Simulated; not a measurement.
**SrZrO3 (model cell, started as cubic perovskite with Zr in the octahedra): a soft mode frozen in**

Aim: this structure of SrZrO3 (model cell, started as cubic perovskite with Zr in the octahedra) is to be tested for unstable modes, and one is followed downhill.

Calculated with an electronic-structure code; DFT PBEsol, scalar-relativistic, plane waves, PAW; PAW set soft_1.

The structure was built from a prototype and need not be the compound's stable phase.

## Step 1: The structure

Symmetry: Pm-3m, No. 221, cubic system. Conventional cell: a = 4.130 Å, b = 4.130 Å, c = 4.130 Å, α = 90.00°, β = 90.00°, γ = 90.00°. Sr has 12 O at 2.92 Å nearest. Nearest to Zr lie 6 O at 2.06 Å. Nearest to O lie 2 Zr at 2.06 Å and 4 Sr at 2.92 Å. Farther neighbours and most contacts between anions are not listed.

## Step 2: The dispersion

The cell comes from relaxations at this level that are not shown. Stability and thermal properties need the whole zone. Linear response on a 4×4×4 q mesh gives force constants as far as a supercell of that size would, and the tensors from the zone-centre run are typed in so that the long-range dipole term is interpolated apart.

input.yaml reads:

```yaml
crystal:
  lattice:
    - [4.1298466918, 0.0, 0.0]
    - [0.0, 4.1298466918, 0.0]
    - [0.0, 0.0, 4.1298466918]
  atoms:
    - { symbol: Sr, position: [0.0, 0.0, 0.0] }
    - { symbol: Zr, position: [0.5, 0.5, 0.5] }
    - { symbol: O, position: [0.5, 0.5, 0.0] }
    - { symbol: O, position: [0.5, 0.0, 0.5] }
    - { symbol: O, position: [0.0, 0.5, 0.5] }
kpoints:
  mp_grid: { grid: [8, 8, 8] }
hamiltonian:
  xc: pbesol
  pseudopotentials: { kind: paw, paw: { folder: soft_1 }, xc_functional: pbe }
scf:
  occupations: { method: fixed }
output:
  eigenvalues: true
phonons:
  method: dfpt
  qmesh: [4, 4, 4]
  temperatures: { t_max: 1000, t_step: 50 }
  qpath:
    path:
      - [[0.0, 0.0, 0.0], [0.0, 0.5, 0.0], [0.5, 0.5, 0.0], [0.0, 0.0, 0.0], [0.5, 0.5, 0.5], [0.0, 0.5, 0.0]]
      - [[0.5, 0.5, 0.5], [0.5, 0.5, 0.0]]
    npoints: 10
  non_analytic_term:
    high_frequency_dielectric_tensor: [[4.6311, 0.0, 0.0], [0.0, 4.6311, 0.0], [0.0, 0.0, 4.6311]]
    born_effective_charges:
      - { species: Sr, tensor: [[2.5774, 0.0, 0.0], [0.0, 2.5774, 0.0], [0.0, 0.0, 2.5774]] }
      - { species: Zr, tensor: [[6.0041, 0.0, 0.0], [0.0, 6.0041, 0.0], [0.0, 0.0, 6.0041]] }
      - { species: O, tensor: [[-1.8583, 0.0, 0.0], [0.0, -1.8583, 0.0], [0.0, 0.0, -4.8648]] }
      - { species: O, tensor: [[-1.8583, 0.0, 0.0], [0.0, -4.8648, 0.0], [0.0, 0.0, -1.8583]] }
      - { species: O, tensor: [[-4.8648, 0.0, 0.0], [0.0, -1.8583, 0.0], [0.0, 0.0, -1.8583]] }
    source: "zone-centre run at this cell"
```

On the command line:

```console
$ dft run input.yaml --threads 4 --pin off --max-ram 16384MiB --backend cpu --events-out ev --progress --plain --runs-dir out
```

Numbers of over 12 decimals in the logs are rounded to 6 here.

Output:

```text
Engine: dft, aarch64-unknown-linux-gnu
Pseudopotentials: kind: paw
Pseudopotential: Sr, paw, valence charge 10, recommended cutoff 420 eV (normal), soft_1/Sr.paw
Pseudopotential: Zr, paw, valence charge 12, recommended cutoff 420 eV (normal), soft_1/Zr.paw
Pseudopotential: O, paw, valence charge 6, recommended cutoff 420 eV (normal), soft_1/O.paw
Functional definition: PBEsol
  exchange = pbesol_x
  correlation = pbesol_c
Crystal: 5 atoms, lattice volume = 70.437 Å³
Basis set: ecut = 420 eV, 1357 PW (Γ), exchange–correlation on 60×60×60 points (8 copies of the dense FFT grid, shifted against one another)
Bands: 25, of which v1, the nominal top of the filled ones, is band 20 counted from 1 (19 counted from 0)
Symmetry: 48 space group operations
k-points: 35 of 512
Non-local potential: Sr, projectors of the file, l = 0: 3, l = 1: 2, l = 2: 2
Non-local potential: Zr, projectors of the file, l = 0: 3, l = 1: 2, l = 2: 2, l = 3: 1
Non-local potential: O, projectors of the file, l = 0: 2, l = 1: 2, l = 2: 1
PAW form: soft (Blöchl's): semilocal exchange-correlation on the pseudo side does not see the compensation charge
PAW frozen core: Sr, regenerated for the run's functional, and the local potential with it (the file was generated under x = pbe(κ = 0.804, μ = 0.219515), c = pbe(β = 0.066725))
PAW frozen core: Zr, regenerated for the run's functional, and the local potential with it (the file was generated under x = pbe(κ = 0.804, μ = 0.219515), c = pbe(β = 0.066725))
PAW frozen core: O, regenerated for the run's functional, and the local potential with it (the file was generated under x = pbe(κ = 0.804, μ = 0.219515), c = pbe(β = 0.066725))
PAW one-centre angular grid: Sr, 110 points (default); XC on 64 Gauss nodes
PAW one-centre angular grid: Zr, 590 points (default); XC on 64 Gauss nodes
PAW one-centre angular grid: O, 110 points (default); XC on 64 Gauss nodes
Initial density: superposition of atomic densities (chi_scale 0.1, normalization cell, long waves kept (reshape's long-wave potential 0.00 eV rms))
Initial wavefunctions: pseudopotential atomic-orbital guess
Functional: x = pbesol(κ = 0.804, μ = 0.123457), c = pbesol(β = 0.046)
SCF iter   1: F=—  HF=-9312.569570 eV  |F-HF|=—  |Δ(HF+E_count)|=         —  Δρ=5.72e-2  dr2=1.54e0  ethr=3.10e-3  ⟨swp⟩=5.6  Hψ=4092  notcnv=0  defer=76
preconditioner: auto → Resta (q_TF=auto, 2.483 Å⁻¹)  ε∞=3.7  [insulator: Δε(μ)=2.670 eV  Ē_g=16.218 eV  n_scr=18 (ndim 8)  ℏωp=26.5 eV  f_vac=0.000  ε∞_Penn≈3.7]
SCF iter   2: F=—  HF=-9312.370894 eV  |F-HF|=—  |Δ(HF+E_count)|=   1.99e-1  Δρ=2.55e-2  dr2=4.20e-1  ethr=3.10e-3  ⟨swp⟩=3.1  Hψ=1828  notcnv=0  defer=84
SCF iter   3: F=—  HF=-9312.351373 eV  |F-HF|=—  |Δ(HF+E_count)|=   1.95e-2  Δρ=1.37e-2  dr2=8.99e-2  ethr=1.05e-3  ⟨swp⟩=2.5  Hψ=1440  notcnv=0  defer=91
SCF iter   4: F=—  HF=-9312.357301 eV  |F-HF|=—  |Δ(HF+E_count)|=   5.93e-3  Δρ=2.67e-3  dr2=3.30e-3  ethr=2.25e-4  ⟨swp⟩=2.6  Hψ=1594  notcnv=0  defer=95
SCF iter   5: F=—  HF=-9312.359463 eV  |F-HF|=—  |Δ(HF+E_count)|=   2.16e-3  Δρ=2.93e-4  dr2=5.13e-5  ethr=8.25e-6  ⟨swp⟩=2.5  Hψ=1611  notcnv=0  defer=97
SCF iter   6: F=—  HF=-9312.359524 eV  |F-HF|=—  |Δ(HF+E_count)|=   6.04e-5  Δρ=7.41e-5  dr2=5.62e-6  ethr=1.28e-7  ⟨swp⟩=2.2  Hψ=1498  notcnv=0  defer=91
SCF iter   7: F=—  HF=-9312.359529 eV  |F-HF|=—  |Δ(HF+E_count)|=   5.62e-6  Δρ=1.77e-5  dr2=2.63e-7  ethr=1.41e-8  ⟨swp⟩=2.2  Hψ=1342  notcnv=0  defer=82
SCF iter   8: F=—  HF=-9312.359530 eV  |F-HF|=—  |Δ(HF+E_count)|=   5.54e-7  Δρ=2.40e-6  dr2=2.84e-9  ethr=6.58e-10  ⟨swp⟩=2.2  Hψ=1428  notcnv=0  defer=68
SCF iter   9: F=—  HF=-9312.359530 eV  |F-HF|=—  |Δ(HF+E_count)|=   2.72e-9  Δρ=4.13e-7  dr2=1.05e-10  ethr=7.09e-12  ⟨swp⟩=2.3  Hψ=1555  notcnv=0  defer=68
SCF iter  10: F=-9312.359530 eV  HF=-9312.359530 eV  |F-HF|=1.82e-12  |Δ(HF+E_count)|=  3.09e-11  Δρ=5.50e-8  dr2=1.35e-12  ethr=1.00e-12  ⟨swp⟩=15.5  Hψ=6608  notcnv=0
SCF 1 converged in 10 iterations: F = -9312.359530 eV  dr2 = 1.35e-12
  greatest PAW one-centre occupation: 0.997 electrons in one spin orbital (limit 2), on the Zr atom at site 1 (counted from 0), in its partial waves of l = 0
NSCF: frozen V_eff on 35 k-points
NSCF: frozen V_eff on 125 k-points
DFPT response loops at q = (0, 0, 0) (fractional): preconditioner auto → none (the input reference at scf.mixing.eps_inf says where Resta's filter doesn't serve); β = 0.50; Broyden in place of MSR1
NSCF: frozen V_eff on 400 k-points
DFPT response loops at q = (0, 0, 0.25) (fractional): preconditioner auto → Resta (q_TF=auto, 2.483 Å⁻¹)  ε∞=4.3 (no band partly filled); β = 1.00, the filter's whole step (`scf.mixing.beta` (0.50) is not read by the response loops at its default; to damp them type it under 1.00, their step now; it binds the ground state too); Broyden in place of MSR1
NSCF: frozen V_eff on 250 k-points
DFPT response loops at q = (0, 0, -0.5) (fractional): mixed as the last ones told, above
NSCF: frozen V_eff on 640 k-points
DFPT response loops at q = (0, 0.25, 0.25) (fractional): mixed as the last ones told, above
NSCF: frozen V_eff on 400 k-points
DFPT response loops at q = (0, 0.25, -0.5) (fractional): mixed as the last ones told, above
NSCF: frozen V_eff on 250 k-points
DFPT response loops at q = (0, -0.5, -0.5) (fractional): mixed as the last ones told, above
NSCF: frozen V_eff on 1024 k-points
DFPT response loops at q = (0.25, 0.25, 0.25) (fractional): preconditioner auto → none (the input reference at scf.mixing.eps_inf says where Resta's filter doesn't serve); β = 0.50; Broyden in place of MSR1
NSCF: frozen V_eff on 640 k-points
DFPT response loops at q = (0.25, 0.25, -0.5) (fractional): preconditioner auto → Resta (q_TF=auto, 2.483 Å⁻¹)  ε∞=4.3 (no band partly filled); β = 1.00, the filter's whole step (`scf.mixing.beta` (0.50) is not read by the response loops at its default; to damp them type it under 1.00, their step now; it binds the ground state too); Broyden in place of MSR1
NSCF: frozen V_eff on 400 k-points
DFPT response loops at q = (0.25, -0.5, -0.5) (fractional): mixed as the last ones told, above
NSCF: frozen V_eff on 250 k-points
DFPT response loops at q = (-0.5, -0.5, -0.5) (fractional): preconditioner auto → none (the input reference at scf.mixing.eps_inf says where Resta's filter doesn't serve); β = 0.50; Broyden in place of MSR1
SCF converged after 10 iterations
Free energy (F): -9312.359530 eV
Harris-Foulkes:  -9312.359530 eV  (|F-HF|=1.82e-12)
Internal energy: -9312.359530 eV  (E = F + TS)
E sigma→0 (E₀):  -9312.359530 eV
Fermi energy:    9.033473 eV
--- Per-component energies (eV) ---
  E_band       = -169.887649
  E_kinetic    = 1056.531374
  E_local      = -2266.153362  (includes V_loc(G=0)·N_el)
  E_nonlocal   = 465.341637
  E_hartree    = 727.745161
  E_xc         = -542.580185
  E_vxc        = -613.924485  (∫ρ·V_xc dr)
  E_paw        = -6019.765130  (= ΣΔE_a)
  E_vpaw       = -267.175417  (= ΣTr[D̂ρ^β])
  E_aug_tail   = 0.002301  (compensation charges beyond the density's cutoff)
  E_ewald      = -2733.887259
  E_core_change = 0.405933  (= ΣΔE_core)
  E_smearing   = -0.000000  (= −TS)
  E_closure    = 0.000000  (closes the sum)
  Σ components = -9312.359530   (vs F -9312.359530, Δ=0.00e0)
--- Band table (eV; the first three rows and the last of 35) ---
  k-point 0: bands = [... 16 lower, 8.0039, 8.7720, 8.7720, 8.7720, 12.3463, 12.3463, 12.3463, 13.5476, ... 1 higher]
  k-point 1: bands = [... 16 lower, 7.8931, 8.2608, 8.7316, 8.7316, 12.4022, 12.7166, 12.7166, 13.8837, ... 1 higher]
  k-point 2: bands = [... 16 lower, 7.5184, 7.6487, 8.6749, 8.6749, 12.5489, 13.5882, 13.5882, 14.5580, ... 1 higher]
  k-point 34: bands = [... 16 lower, 5.5257, 9.0335, 9.0335, 9.0335, 15.1527, 15.1527, 15.1527, 16.4013, ... 1 higher]
--- Phonons (Γ-DFPT): 4 representative perturbations + reference (Σ response iterations 12) ---
  ASR residual: 1.432e-4 → 0.000e0 eV/Å²; symmetrization residual: 3.539e-6 eV/Å²
  ASR residual per site (eV/Å²): 1.43e-4 9.54e-5 8.52e-6 8.52e-6 8.52e-6
  Γ frequencies (cm⁻¹): -85.23 -85.23 -85.23 0.00 0.00 0.00 88.16 88.16 88.16 191.57 191.57 191.57 565.36 565.36 565.36
--- Phonons (arbitrary-q DFPT): 10 irreducible q on the 4×4×4 mesh ---
  q = [0.0000, 0.0000, 0.0000] (star 1, of the zone-centre solve; hermiticity 4.30e-7, symmetrization 1.31e-13): -85.23 -85.23 -85.23 0.00 0.00 0.00 88.16 88.16 88.16 191.57 191.57 191.57 565.36 565.36 565.36
  q = [0.0000, 0.0000, 0.2500] (star 6, 9 solved perturbations in 1560 linear systems a pass and spin channel, the states on 200 of 512 k-point pairs; hermiticity 2.25e-7, symmetrization 3.14e-14): -52.56 -52.56 48.22 48.22 112.58 122.35 146.43 146.43 171.10 197.92 197.92 373.92 561.50 561.50 771.99
  q = [0.0000, 0.0000, -0.5000] (star 3, 9 solved perturbations in 975 linear systems a pass and spin channel, the states on 125 of 512 k-point pairs; hermiticity 1.99e-7, symmetrization 3.16e-14): 30.71 30.71 56.56 56.56 138.10 146.28 162.51 162.51 209.82 226.49 226.49 407.61 557.25 557.25 779.25
  q = [0.0000, 0.2500, 0.2500] (star 12, 9 solved perturbations in 2460 linear systems a pass and spin channel, the states on 320 of 512 k-point pairs; hermiticity 2.69e-7, symmetrization 1.94e-14): -87.77 -39.38 10.00 72.88 108.41 138.79 160.29 175.50 199.61 245.05 283.61 374.70 557.71 594.31 792.99
  q = [0.0000, 0.2500, -0.5000] (star 12, 15 solved perturbations on 200 of 512 k-point pairs; hermiticity 2.01e-7, symmetrization 9.04e-15): -106.77 -8.90 31.55 46.87 121.82 149.25 184.78 188.00 226.26 288.84 308.04 396.36 553.53 599.05 803.87
  q = [0.0000, -0.5000, -0.5000] (star 3, 9 solved perturbations in 975 linear systems a pass and spin channel, the states on 125 of 512 k-point pairs; hermiticity 1.91e-7, symmetrization 1.89e-14): -171.50 -53.70 -53.70 58.62 135.82 179.97 179.97 226.07 226.07 356.69 356.69 372.49 549.43 612.54 821.64
  q = [0.2500, 0.2500, 0.2500] (star 8, 4 solved perturbations in 1376 linear systems a pass and spin channel, the states on 512 of 512 k-point pairs; hermiticity 2.02e-7, symmetrization 4.08e-14): -97.77 -73.10 -73.10 54.03 54.03 72.18 224.62 235.12 235.12 294.82 294.82 371.70 589.79 589.79 811.82
  q = [0.2500, 0.2500, -0.5000] (star 12, 9 solved perturbations in 2460 linear systems a pass and spin channel, the states on 320 of 512 k-point pairs; hermiticity 1.87e-7, symmetrization 4.49e-14): -125.11 -90.98 -69.31 44.51 46.26 75.33 227.75 244.50 293.73 313.06 314.71 385.35 585.17 599.11 823.36
  q = [0.2500, -0.5000, -0.5000] (star 6, 9 solved perturbations in 1560 linear systems a pass and spin channel, the states on 200 of 512 k-point pairs; hermiticity 1.69e-7, symmetrization 6.84e-15): -177.15 -112.74 -112.74 56.65 56.65 58.90 241.33 293.71 293.71 353.15 353.15 362.42 586.18 607.27 837.78
  q = [-0.5000, -0.5000, -0.5000] (star 1, 4 solved perturbations in 350 linear systems a pass and spin channel, the states on 125 of 512 k-point pairs; hermiticity 8.18e-8, symmetrization 3.48e-14): -182.74 -182.74 -182.74 55.62 55.62 55.62 317.63 317.63 317.63 351.93 351.93 351.93 601.90 601.90 850.54
  sum rule: each row above includes the acoustic sum rule's correction from the zone centre's row sums; it moved no ω² by more than (0.67 cm⁻¹)²
  mesh force constants: q→R imaginary residual 1.35e-18; ASR residual 1.432e-4 → 0.000e0 eV/Å²; symmetrization residual 2.132e-14 eV/Å²
  interpolated dispersion: 63 rows × 15 modes
  density of states and harmonic sums: on the 16×16×16 q-mesh, interpolated from the force constants of a 4×4×4 supercell (with the dipole–dipole term of supplied tensors)
  largest difference from the sums on the solved wave vectors: F 2.67e-3 eV, S 1.34e-5 and C_V 9.10e-6 eV/K
  zero-point energy: 0.238334 eV/cell   skipped modes (ω ≤ 0): 386, of them read as no rigid motion or as one in doubt: 383 (2.330e0 modes/cell left out, lowest -182.74 cm⁻¹)   left out of the sums: 1.55e-1 of the cell's modes: C_V's classical limit lies that fraction below 3 k_B per atom; for a crystal, a wire or a layer, F and S can be off by more, and a phonons.interpolated_qmesh denser along its periods is the remedy for the sampling
```

Wall time 12 min (4 threads of Arm Neoverse V1, shared host); peak memory 2.2 GiB; 45 min of CPU time.

The column dr2 measures how far the density is from self-consistency, as an energy; F and HF (Harris–Foulkes) agree once it is small.

This step gave:

```
gap on the k-mesh                                       : 3.313 eV
volume per atom                                         : 14.09 Å³
sum-rule residual before enforcement                    : 1.43e-4 eV/Å²
lowest frequency on the path                            : -182.7 cm⁻¹
point group                                             : m-3m
highest frequency on the path or at a solved wavevector : 850.5 cm⁻¹
highest optical mode at the zone centre (no LO-TO term) : 565.4 cm⁻¹
lowest optical zone-centre mode                         : -85.23 cm⁻¹
lowest mode on the q mesh (acoustic modes at Γ apart)   : -182.7 cm⁻¹
```

Frequencies (cm⁻¹) solved at each irreducible wavevector; negative means imaginary. Frequencies by wavevector, by row:

| q in reciprocal lattice units | star | mode 1 | mode 2 | mode 3 | mode 4 | mode 13 | mode 14 | mode 15 |
| --- | --- | --- | --- | --- | --- | --- | --- | --- |
| 0 0 0 | 1 | -85.2 | -85.2 | -85.2 | 0 | 565.4 | 565.4 | 565.4 |
| 0 0 0.25 | 6 | -52.6 | -52.6 | 48.2 | 48.2 | 561.5 | 561.5 | 772 |
| 0 0 -0.5 | 3 | 30.7 | 30.7 | 56.6 | 56.6 | 557.2 | 557.2 | 779.2 |
| 0 0.25 0.25 | 12 | -87.8 | -39.4 | 10 | 72.9 | 557.7 | 594.3 | 793 |
| 0 0.25 -0.5 | 12 | -106.8 | -8.9 | 31.6 | 46.9 | 553.5 | 599 | 803.9 |
| 0 -0.5 -0.5 | 3 | -171.5 | -53.7 | -53.7 | 58.6 | 549.4 | 612.5 | 821.6 |
| 0.25 0.25 0.25 | 8 | -97.8 | -73.1 | -73.1 | 54 | 589.8 | 589.8 | 811.8 |
| 0.25 0.25 -0.5 | 12 | -125.1 | -91 | -69.3 | 44.5 | 585.2 | 599.1 | 823.4 |
| 0.25 -0.5 -0.5 | 6 | -177.2 | -112.7 | -112.7 | 56.6 | 586.2 | 607.3 | 837.8 |
| -0.5 -0.5 -0.5 | 1 | -182.7 | -182.7 | -182.7 | 55.6 | 601.9 | 601.9 | 850.5 |

Interpolated from a 4×4×4 q mesh, with the LO-TO term (at Γ the limit along the path; where Γ stands inside the path, tables give the limit on arrival). Phonon branches along the path, in cm⁻¹:

| point | branch 1 | branch 2 | branch 3 | branch 4 | branch 12 | branch 13 | branch 14 | branch 15 |
| --- | --- | --- | --- | --- | --- | --- | --- | --- |
| Γ | -85 | -85 | 0 | 0 | 343 | 565 | 565 | 760 |
| halfway | -53 | -53 | 48 | 48 | 374 | 562 | 562 | 772 |
| X | 31 | 31 | 57 | 57 | 408 | 557 | 557 | 779 |
| halfway | -107 | -9 | 32 | 47 | 396 | 554 | 599 | 804 |
| M | -172 | -54 | -54 | 59 | 372 | 549 | 612 | 822 |
| halfway | -88 | -39 | 10 | 73 | 375 | 558 | 594 | 793 |
| Γ | -85 | -85 | 0 | 0 | 343 | 565 | 565 | 760 |
| halfway | -98 | -73 | -73 | 54 | 372 | 590 | 590 | 812 |
| R | -183 | -183 | -183 | 56 | 352 | 602 | 602 | 850 |
| halfway | -125 | -91 | -69 | 44 | 385 | 585 | 599 | 823 |
| X | 31 | 31 | 57 | 57 | 408 | 557 | 557 | 779 |
| jump to R | -183 | -183 | -183 | 56 | 352 | 602 | 602 | 850 |
| halfway | -177 | -113 | -113 | 57 | 362 | 586 | 607 | 838 |
| M | -172 | -54 | -54 | 59 | 372 | 549 | 612 | 822 |

Symmetry leaves 10 wavevectors to solve. The lowest mode among them, the acoustic zeros apart, lies at q = (-0.5, -0.5, -0.5) and is imaginary, 182.7i cm⁻¹, so the energy falls along it.

## Step 3: The mode frozen in, largest atomic shift 0 Å

The mode followed lies at q = (0.25, -0.5, -0.5) with frequency 177.1i cm⁻¹, one of the unstable modes though not the softest. At small amplitude the distorted cell has space group no. 140 by a symmetry search on the positions. The undistorted cell that holds it gives the zero of energy on the same k mesh.

System of this step: SrZrO3 (model cell, started as cubic perovskite with Zr in the octahedra). Symmetry: Pm-3m, No. 221, cubic system. The conventional cell has a = 4.130 Å, b = 4.130 Å, c = 4.130 Å, α = 90.00°, β = 90.00°, γ = 90.00°. Sr has 12 O at 2.92 Å nearest. Zr has 6 O at 2.06 Å nearest. Nearest to O lie 2 Zr at 2.06 Å and 4 Sr at 2.92 Å. Nearest to O lie 2 Zr at 2.06 Å and 4 Sr at 2.92 Å. Farther neighbours and most contacts between anions are not listed.

input.yaml reads:

```yaml
crystal:
  lattice:
    - [0.0, -4.1298466918, -4.1298466918]
    - [0.0, -4.1298466918, 4.1298466918]
    - [-8.2596933836, -4.1298466918, 0.0]
  atoms:
    - { symbol: Sr, position: [0.25, 0.25, 0.5] }
    - { symbol: Sr, position: [0.75, 0.75, 0.5] }
    - { symbol: Sr, position: [0.0, 0.0, 1.0] }
    - { symbol: Sr, position: [0.5, 0.5, 1.0] }
    - { symbol: Zr, position: [0.375, 0.875, 0.25] }
    - { symbol: Zr, position: [0.875, 0.375, 0.25] }
    - { symbol: Zr, position: [0.125, 0.625, 0.75] }
    - { symbol: Zr, position: [0.625, 0.125, 0.75] }
    - { symbol: O, position: [0.125, 0.125, 0.25] }
    - { symbol: O, position: [0.625, 0.625, 0.25] }
    - { symbol: O, position: [0.875, 0.875, 0.75] }
    - { symbol: O, position: [0.375, 0.375, 0.75] }
    - { symbol: O, position: [0.625, 0.125, 0.25] }
    - { symbol: O, position: [0.125, 0.625, 0.25] }
    - { symbol: O, position: [0.375, 0.875, 0.75] }
    - { symbol: O, position: [0.875, 0.375, 0.75] }
    - { symbol: O, position: [0.5, 0.0, 0.0] }
    - { symbol: O, position: [0.0, 0.5, 0.0] }
    - { symbol: O, position: [0.25, 0.75, 0.5] }
    - { symbol: O, position: [0.75, 0.25, 0.5] }
kpoints:
  mp_grid: { grid: [4, 4, 4] }
hamiltonian:
  xc: pbesol
  pseudopotentials: { kind: paw, paw: { folder: soft_1 }, xc_functional: pbe }
scf:
  occupations: { method: gaussian, width: 0.02 }
output:
  forces: true
  stress: true
  eigenvalues: true
```

Output:

```text
[...]
Crystal: 20 atoms, lattice volume = 281.749 Å³
Basis set: ecut = 420 eV, 5563 PW (Γ), exchange–correlation on 80×80×128 points (8 copies of the dense FFT grid, shifted against one another)
Bands: 100, of which v1, the nominal top of the filled ones, is band 80 counted from 1 (79 counted from 0)
Symmetry: 64 space group operations
[...]
k-points: 13 of 64
[...]
k-point 0: bands = [... 76 lower, 8.7721, 8.7721, 8.9980, 8.9980, 12.3463, 12.3463, 12.3463, 12.7953, ... 9 higher]
  k-point 1: bands = [... 76 lower, 8.8767, 8.8767, 8.9734, 9.0232, 12.4022, 12.7166, 12.7166, 12.7171, ... 9 higher]
  k-point 2: bands = [... 76 lower, 8.9634, 9.0336, 9.0336, 9.0337, 12.5488, 12.5488, 13.5882, 13.5882, ... 9 higher]
  k-point 12: bands = [... 76 lower, 8.5549, 8.5549, 8.8531, 8.8531, 13.1276, 13.1276, 14.6596, 14.6596, ... 9 higher]
[key lines of the parts left out:]
SCF converged after 9 iterations
Free energy (F): -37249.437731 eV
Fermi energy:    10.689964 eV
P = ⅓ Tr σ = 0.0058 GPa (0.058 kbar)
```

Wall time 8.6 s (4 threads); peak memory 1 GiB; 34 s of CPU time.

Numbers from this step:

```yaml
pressure: 0.005798 GPa
energy_from_the_undistorted_cell: 0 meV/atom
```

At this level the gap is 3.31 eV on the k-mesh of the self-consistent run, which can miss the band edges.

(Continued in part 2 of 2.)

[Logs are printed without paths, hosts, clocks, repeated set-up lines and the standing remarks that a program may print on its own settings, such as how far it seeks lower states.]

[Hosts, paths, dates, database ids (printed as entryN), source tags and the programs' standing remarks are cut or masked in the printed files.]
